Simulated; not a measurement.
# Ge3F2 (fluorine-terminated (110) film, 3 layers): the gap up the ladder of methods, part 2 of 2

Wanted: a ladder of band gaps for Ge3F2 (fluorine-terminated (110) film, 3 layers), cheapest first.

Density functionals, hybrids and G0W0, plane waves, PAW. Known limits of the many-body steps: not at the basis limit; coarse mesh for a sheet; no spin-orbit coupling.

So far. Step 3 (PBEsol+SOC on the 6×4×1 mesh): The gap is that of PBEsol. Step 4 (HSE06 on the 6×4×1 mesh): The gap stands +0.77 eV against PBEsol.

In doubt: masses and optical values from hybrid runs of this build are listed as unsure (step 6), which bears on the screening that GW takes from such a start.

## (5) G0W0@PBEsol, 4×4×1 mesh, 1228 empty bands, screening to 75 eV, PAW set soft_1 files

G0W0 replaces the xc potential by the self-energy, built once from these orbitals. Only a window of levels is corrected, while the sums run over the empty bands that the input names. This step takes PAW set soft_1 files.

This step: G0W0 on PBEsol, plane waves, PAW; PAW set soft_1.

input.yaml

```yaml
crystal:
  lattice:
    - [4.000810168, 0.0, 0.0]
    - [0.0, 5.658, 0.0]
    - [0.0, 0.0, 36.8]
  atoms:
    - { symbol: Ge, position: [0.0, 0.0031341128, 0.4458517281] }
    - { symbol: Ge, position: [0.0, 0.7493803981, 0.5] }
    - { symbol: Ge, position: [0.5, 0.5006196019, 0.5] }
    - { symbol: Ge, position: [0.5, 0.2468658872, 0.4458517281] }
    - { symbol: Ge, position: [0.0, 0.0031341128, 0.5541482719] }
    - { symbol: Ge, position: [0.5, 0.2468658872, 0.5541482719] }
    - { symbol: F, position: [0.0, 0.8189139309, 0.4079086255] }
    - { symbol: F, position: [0.5, 0.4310860691, 0.4079086255] }
    - { symbol: F, position: [0.0, 0.8189139309, 0.5920913745] }
    - { symbol: F, position: [0.5, 0.4310860691, 0.5920913745] }
  periodic: [true, true, false]
kpoints:
  mp_grid: { grid: [4, 4, 1] }
hamiltonian:
  xc: pbesol
  pseudopotentials: { kind: paw, paw: { folder: soft_1 }, xc_functional: pbe }
scf:
  occupations: { method: fixed }
  convergence: { dr2_threshold: 1.0e-10 }
gw:
  n_empty_bands: 1228
  ecut_chi: 75.0
  qp_bands: [v3, c3]
  qp_kpoints: band_edges
  screening: { model: contour_deformation }
```

Command:

```console
dft run input.yaml --threads 3 --pin off --max-ram 92160MiB --backend cuda --events-out ev --progress --plain --runs-dir out --devices 1 --max-vram 13GiB
```

Numbers of over 12 decimals in the logs are rounded to 6 here.

Log:

```text
GPUs: using 1 of 1 available (devices: 1).
[...]
GPU FFT provider: cuFFT
GPU libraries: cuBLAS 13.8.2, cuFFT 12.4.0, cuSOLVER 12.3.4
Crystal: 10 atoms, lattice volume = 833.026 Å³
Basis set: ecut = 420 eV, 16365 PW (Γ)
Bands: 68, of which v1, the nominal top of the filled ones, is band 56 counted from 1 (55 counted from 0)
Symmetry: 8 space group operations
[...]
k-points: 9 of 16
[...]
1    55     -7.4967   -18.2139     1.9405   -15.8170  0.6848    -7.9742    -7.9532  root
[...]
8    56     -8.6961   -17.1936     1.8756   -14.9035  0.6816    -9.1271    -9.1106  root
     8    57     -5.2495   -11.3573    -3.3755   -15.2331  0.6990    -4.7237    -4.7492  root
     8    58     -5.2495   -11.3573    -3.3755   -15.2331  0.6990    -4.7237    -4.7492  root
     8    59     -3.3494    -8.0549    -4.0696   -12.5130  0.6878    -2.9461    -2.9610  root
[key lines of the parts left out:]
SCF converged after 12 iterations
Free energy (F): -28721.944605 eV
Fermi energy:    -6.777018 eV
```

Run time: 1.8 min. Hardware: 1 × NVIDIA H100 80GB HBM3 (shared by 6 runs) with 3 threads of AMD EPYC 7R13 (Zen 3), shared host; peak memory 6.9 GiB.

This step gave:

* bands summed: 1284
* plane waves in the screening matrix: 1193
* G0W0 gap on the mesh: 1.380 eV
* k of the valence top: 0, 0, 0
* k of the conduction bottom: 0, -0.5, 0
* starting gap on the mesh: 0.6067 eV
* least direct G0W0 gap on the computed points: 1.865 eV

The gap on the mesh goes from 0.61 eV to 1.38 eV, a correction of +0.77 eV. Between the two edge states, bare exchange in place of the xc potential would open the gap by 5.32 eV, and correlation takes back 4.54 eV. The start differs from the 0.58 eV found before because this mesh misses an edge.

## (6) G0W0@HSE06, 4×4×1 mesh, 571 empty bands, screening to 45 eV, PAW set soft_1 files

The same correction from a different start measures what one shot leaves open. Bands and cutoff are not those of the step before, so part of the change comes from them.

This step: G0W0 on HSE06, plane waves, PAW; PAW set soft_1.

input.yaml: that of step 5 with these lines changed.

```diff
@@ -20,10 +20,9 @@
 hamiltonian:
-  xc: pbesol
-  pseudopotentials: { kind: paw, paw: { folder: soft_1 }, xc_functional: pbe }
+  xc: hse06
+  pseudopotentials: { kind: paw, paw: { folder: soft_1 } }
 scf:
   occupations: { method: fixed }
-  convergence: { dr2_threshold: 1.0e-10 }
 gw:
-  n_empty_bands: 1228
-  ecut_chi: 75.0
+  n_empty_bands: 571
+  ecut_chi: 45
   qp_bands: [v3, c3]
```

Log:

```text
GPUs: using 1 of 1 available (devices: 1).
[...]
GPU FFT provider: cuFFT
GPU libraries: cuBLAS 13.8.2, cuFFT 12.4.0, cuSOLVER 12.3.4
Crystal: 10 atoms, lattice volume = 833.026 Å³
Basis set: ecut = 420 eV, 16365 PW (Γ)
Bands: 68, of which v1, the nominal top of the filled ones, is band 56 counted from 1 (55 counted from 0)
Symmetry: 8 space group operations
[...]
k-points: 9 of 16
[...]
1    54     -9.0778   -17.6789     1.7856   -15.8135  0.7546    -9.1577    -9.1575  root
     1    55     -8.2719   -17.5839     1.7128   -15.7551  0.7584    -8.3883    -8.3880  root
[...]
8    56     -9.4608   -16.5708     1.6715   -14.8107  0.7538    -9.5497    -9.5494  root
     8    57     -5.0510   -10.5601    -3.0470   -14.2229  0.7691    -4.4235    -4.4352  root
     8    58     -5.0510   -10.5601    -3.0470   -14.2229  0.7691    -4.4235    -4.4352  root
     8    59     -3.0848    -7.4945    -3.5525   -11.4348  0.7595    -2.6911    -2.6970  root
[key lines of the parts left out:]
Free energy (F): -29006.941940 eV
Fermi energy:    -7.416461 eV
```

Elapsed: 6.9 min, on 1 × NVIDIA H100 80GB HBM3 (shared by 6 runs) with 3 threads; peak memory 4.6 GiB.

Numbers from this step:

| Item | Value |
| --- | --- |
| bands summed | 627 |
| plane waves in the screening matrix | 571 |
| G0W0 gap on the mesh | 1.943 eV |
| k of the valence top | 0, 0, 0 |
| k of the conduction bottom | 0, -0.5, 0 |
| starting gap on the mesh | 1.389 eV |
| least direct G0W0 gap on the computed points | 2.553 eV |

Against the run with 4×4×1 mesh, 1228 empty bands, screening to 75 eV, PAW set soft_1 files on PBEsol, the gap moves by +0.56 eV, while the start moved by +0.78 eV.

## (7) All levels together

Times are wall times on 1 × NVIDIA H100 80GB HBM3 (shared by 6 runs) with 3 threads of AMD EPYC 7R13 (Zen 3), shared host, good to a factor of about two. G0W0 rows are gaps on the mesh, lowered by the amount that the mesh misses the start's edges, a rough step that assumes the same correction there, and left as they are where G0W0 moved an edge. Each GW time includes its own self-consistent start, and the row with a band path holds that path's cost.

| level | mesh | empty bands, cutoff | gap (eV) | least direct gap (eV) | time |
| --- | --- | --- | --- | --- | --- |
| PBEsol | 6×4×1 | - | 0.58 | 0.94 | 10 s |
| PBEsol+SOC | 6×4×1 | - | 0.58 | 0.94 | 12 s |
| HSE06 | 6×4×1 | - | 1.35 | 1.87 | 87 s |
| G0W0@PBEsol | 4×4×1 | 1228, 75 eV | 1.35 | - | 1.8 min |
| G0W0@HSE06 | 4×4×1 | 571, 45 eV | 1.90 | - | 6.9 min |

## (8) Summary of results

| Property | Result |
| --- | --- |
| PBEsol | 0.58 eV |
| PBEsol+SOC | 0.58 eV |
| HSE06 | 1.35 eV |
| G0W0@PBEsol | 1.35 eV (1284 bands) |
| G0W0@HSE06 | 1.90 eV (627 bands) |
| how G0W0 is read | gap on the mesh, lowered by the amount that the mesh misses the start's edges, a rough step that assumes the same correction there |
| known limits | not at the basis limit; coarse mesh for a sheet; no spin-orbit coupling |

**Reading.** The lowest rung within 0.25 eV of G0W0@PBEsol is HSE06 (1.35 eV), though that yardstick moves with the start of G0W0. Of the functionals, HSE06 lies nearest G0W0@PBEsol (−0.01 eV). The G0W0 values span 0.55 eV over their starting points, which themselves span 0.77 eV; the highest and lowest are at different counts of bands, so the spread is not like for like. Spin-orbit coupling changes the PBEsol gap by +0.001 eV; only rows marked SOC hold it. The G0W0 rows differ in bands and cutoff, so their differences hold a basis part of either sign. Bands and cutoff are finite, so the gap is not at the basis limit. The miss can reach some tenths of an eV and take either sign; the mesh is an error of its own. In a film the band edges may be surface states, so its gap need not approach the bulk's. At these cutoffs the gaps of films stand short of the band limit, often by tenths of an eV, while the trend with thickness is less touched. The mesh in the plane is coarse for a sheet; gap and any exciton binding can still move on denser ones.

[Paths, hosts, dates, memory and timing lines, banners, echoed tables and standing remarks are left out of the program output.]

[Logs are printed without paths, hosts, clocks, repeated set-up lines and the standing remarks that a program may print on its own settings, such as how far it seeks lower states.]

[Runs of the session that timed out or met a known fault of the program may be left out.]

[Cells called generated may have been cut or substituted from an entry of the Crystallography Open Database or the Materials Project.]

[Hosts, paths, dates, database ids (printed as entryN), source tags and the programs' standing remarks are cut or masked in the printed files.]
